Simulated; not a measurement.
```cif
data_co
_symmetry_space_group_name_H-M 'P 1'
_symmetry_Int_Tables_number 1
_cell_length_a 2.5054
_cell_length_b 2.5054
_cell_length_c 64.4823
_cell_angle_alpha 90.000
_cell_angle_beta 90.000
_cell_angle_gamma 120.000
_cell_volume 350.53
loop_
_atom_site_label
_atom_site_type_symbol
_atom_site_fract_x
_atom_site_fract_y
_atom_site_fract_z
_atom_site_occupancy
Co1 Co 0.33333 0.66667 0.10856 1
Co2 Co 0.66667 0.33333 0.14027 1
Co3 Co 0.33333 0.66667 0.17197 1
Co4 Co 0.66667 0.33333 0.20368 1
Co5 Co 0.33333 0.66667 0.23539 1
Co6 Co 0.66667 0.33333 0.26710 1
Co7 Co 0.33333 0.66667 0.29881 1
Co8 Co 0.66667 0.33333 0.33052 1
Co9 Co 0.33333 0.66667 0.36223 1
Co10 Co 0.66667 0.33333 0.39394 1
Co11 Co 0.33333 0.66667 0.42564 1
Co12 Co 0.66667 0.33333 0.45735 1
Co13 Co 0.66667 0.33333 0.54265 1
Co14 Co 0.33333 0.66667 0.57436 1
Co15 Co 0.66667 0.33333 0.60606 1
Co16 Co 0.33333 0.66667 0.63777 1
Co17 Co 0.66667 0.33333 0.66948 1
Co18 Co 0.33333 0.66667 0.70119 1
Co19 Co 0.66667 0.33333 0.73290 1
Co20 Co 0.33333 0.66667 0.76461 1
Co21 Co 0.66667 0.33333 0.79632 1
Co22 Co 0.33333 0.66667 0.82803 1
Co23 Co 0.66667 0.33333 0.85973 1
Co24 Co 0.33333 0.66667 0.89144 1
_calc_subject 'Co(0001) / 5.5 Å vacuum / Co(0001) under bias'
_calc_method 'plane-wave DFT, PBE, PAW files, collinear spin; density and current solved under bias between two reservoirs (Landauer), atoms on ideal sites; PAW set soft_1 (and 1 further level or step)'
_calc_program 'unnamed code'
_calc_settings_of_one_run 'cutoff 420 eV, 9×9×1 k-mesh, Fermi-Dirac occupations, smearing width 0.1 eV, left face Co(0001), right face Co(0001), gap 5.5 A, plane to plane, alignment antiparallel, PAW set soft 1, starting moments on Co, summing to 0 μB'
_calc_cost '2 runs, 82 min in all on 4 threads of Arm Neoverse V1, shared host (the runs of this entry)'
_calc_notes 'The run is spin-polarised, with a total moment of 0.00 μB a cell (absolute 42.70). The program’s warnings: xc potential rough in thin density. On every other k-point the current of the parallel run differs by up to 9.3 % (at 0.2 V), a sign, though no proof, that the mesh serves. One magnetic start was tried for each arrangement, and the two spins conduct in parallel without mixing.'
_calc_conductance_at_0_v_parallel_moments '4.9e13 S/m²'
_calc_current_density_at_0p2_v_parallel_moments '6.38e12 A/m²'
_calc_current_density_at_0p5_v_parallel_moments '1.27e13 A/m²'
_calc_current_density_at_1_v_parallel_moments '2.51e13 A/m²'
_calc_voltage_drop_at_1_v_parallel_moments '0.985 V'
_calc_tunnel_magnetoresistance_at_zero_bias '80.1 %'
_calc_tunnel_magnetoresistance_of_the_current_at_0p2_v '29.5 %'
_calc_tunnel_magnetoresistance_of_the_current_at_0p5_v '17.9 %'
_calc_tunnel_magnetoresistance_of_the_current_at_1_v '2.76 %'
```

[Logs are printed without paths, hosts, clocks, repeated set-up lines and the standing remarks that a program may print on its own settings, such as how far it seeks lower states.]

[Hosts, paths, dates, database ids (printed as entryN), source tags and the programs' standing remarks are cut or masked in the printed files.]
